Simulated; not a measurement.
The system is Cd chain started as a dimerised line.

The cell holds 2 atoms: 2 Cd. Its edges and angles: a = 7.500 Å, b = 7.500 Å, c = 5.550 Å, α = 90.0°, β = 90.0°, γ = 90.0°. Vacuum lies along a and b. The structure's axis is c.

```xyz
2
Lattice="7.5000 0.0000 0.0000 0.0000 7.5000 0.0000 0.0000 0.0000 5.5502" Properties=species:S:1:pos:R:3
Cd    3.7500    3.7500    5.4114
Cd    3.7500    3.7500    2.6363
```

Level of theory: DFT LDA, plane waves, PAW; channels and complex bands of a perfect chain. Run with cutoff 420 eV, 1×1×15 k-mesh, smearing width 0.05 eV.

**Question.** Give the electronic bands at this level of theory.

The 40 valence electrons fill 20 bands exactly, which allows a gap. On this path the gap is direct, 0.19 eV, with the valence top at Γ and the conduction bottom at Γ.

The electronic bands at the labelled points (eV, zero at the Fermi level):

| point | band 19 | band 20 | band 21 | band 22 | band 23 | band 24 |
| --- | --- | --- | --- | --- | --- | --- |
| Γ | -5.13 | -0.05 | 0.14 | 0.14 | 0.54 | 2.06 |
| halfway | -4.85 | -2.29 | 0.53 | 0.53 | 2.35 | 3.21 |
| Z | -3.96 | -3.96 | 1.61 | 1.61 | 1.61 | 1.61 |

The electronic bands as a text plot (rows in eV, shown from -5.1 to 1.6 only):

```
    1.5 |          ++                                      ++++++
    1.2 |       +++                                 +++++++
    0.9 |    +++                             +++++++
    0.6 |++++                       +++++++++
    0.3 |           ++++++++++++++++
    0.1 |+++++++++++
   -0.2 | ****
   -0.5 |     ***
   -0.8 |        ****
   -1.1 |            **
   -1.3 |              ****
   -1.6 |                  ***
   -1.9 |                     ****
   -2.2 |                         ***
   -2.5 |                            ****
   -2.7 |                                ****
   -3.0 |                                    *****
   -3.3 |                                         ****
   -3.6 |                                             ******
   -3.9 |                                                   *****
   -4.1 |                                                *******
   -4.4 |                                        ********
   -4.7 |                            ************
   -5.0 |****************************
         Γ                                                      Z
```

Cost of the run (SCF, transmission, bands and DOS, LDA, Cd, 2 atoms, k-mesh 1×1×15, cutoff 420 eV): 27 s of wall time on 4 threads of Arm Neoverse V2, shared host.

[Logs are printed without paths, hosts, clocks, repeated set-up lines and the standing remarks that a program may print on its own settings, such as how far it seeks lower states.]

[Hosts, paths, dates, database ids (printed as entryN), source tags and the programs' standing remarks are cut or masked in the printed files.]
